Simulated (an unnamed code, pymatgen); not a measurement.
# Powder indexing, worked

A single-phase powder gives the lines below with Cu Kα1 X-rays, λ = 1.54056 Å. Its formula is GaAs2Pb.

Calculated pattern (pymatgen): kinematic powder X-ray diffraction, neutral independent atoms without anomalous dispersion, Lorentz-polarisation factor of an unpolarised beam without monochromator, no thermal factor. In this Laue class inequivalent planes fall at the same angle; a line is named by one strong member, which may differ between radiations. Listed are all lines between 10° and 50°.

```csv
2θ (°),I
11.704,19.2
23.532,33.9
24.988,15.1
25.912,100.0
29.338,12.1
31.684,17.4
35.621,2.0
37.296,15.8
40.460,47.2
43.438,45.3
45.144,5.0
47.336,19.5
48.137,2.4
49.987,27.3
```

**Task.** Index the lines, give the cell and say what the absences tell of the space group.

The lines index on hexagonal axes, where 1/d² = 4(h² + hk + k²)/(3a²) + l²/c². Least squares over the listed lines gives 4/(3a²) = 0.076933 and 1/c² = 0.001947 Å⁻².

| 2θ (°) | 1/d² obs | hkl | 1/d² calc |
| --- | --- | --- | --- |
| 11.704 | 0.01752 | 003 | 0.01752 |
| 23.532 | 0.07008 | 006 | 0.07008 |
| 24.988 | 0.07888 | 101 | 0.07888 |
| 25.912 | 0.08472 | 012 | 0.08472 |
| 29.338 | 0.10808 | 104 | 0.10808 |
| 31.684 | 0.12560 | 015 | 0.12560 |
| 35.621 | 0.15768 | 009 | 0.15768 |
| 37.296 | 0.17232 | 107 | 0.17232 |
| 40.460 | 0.20152 | 018 | 0.20152 |
| 43.438 | 0.23080 | 110 | 0.23080 |
| 45.144 | 0.24832 | 113 | 0.24832 |
| 47.336 | 0.27160 | 1 0 10 | 0.27160 |
| 48.137 | 0.28032 | 0 0 12 | 0.28032 |
| 49.987 | 0.30088 | 116 | 0.30088 |

Cell: a = 4.1631 Å, c = 22.6648 Å; volume 340.2 Å³.

All indices obey -h+k+l=3n, so the lattice is rhombohedrally centred (R). The space group sets no further condition on zones or rows. Absences alone leave R3, R-3, R32, R3m and R-3m; intensities must choose among them.

In the model, 3 formula units of GaAs2Pb fill the cell, 28.3 Å³ a site, density 6.25 g/cm³.

The pattern was computed from this structure, GaAs2Pb, R3m (no. 160):

```
site  atom    x    y       z
  3a    Pb  2/3  1/3  0.3315
  3a    As  1/3  2/3  0.0570
  3a    As  2/3  1/3  0.1978
  3a    Ga  1/3  2/3  0.1657
```

The structure is made up (other elements in a known structure type) and was relaxed with DFT (r2SCAN) in that symmetry; it need not be stable.

Measured cost of the runs behind these results (GaAs2Pb), all on 4 threads of Arm Neoverse V1, shared host:

| program | run | level | atoms | k-mesh | cutoff | wall time |
| --- | --- | --- | --- | --- | --- | --- |
| pymatgen | X-ray powder pattern | – | – | – | – | 1.5 s |
| unnamed code | cell relaxation | r2SCAN | 4 | 7×7×7 | 500 eV | 82 s |

[Logs are printed without paths, hosts, clocks, repeated set-up lines and the standing remarks that a program may print on its own settings, such as how far it seeks lower states.]

[A formula made up here can match a known compound.]
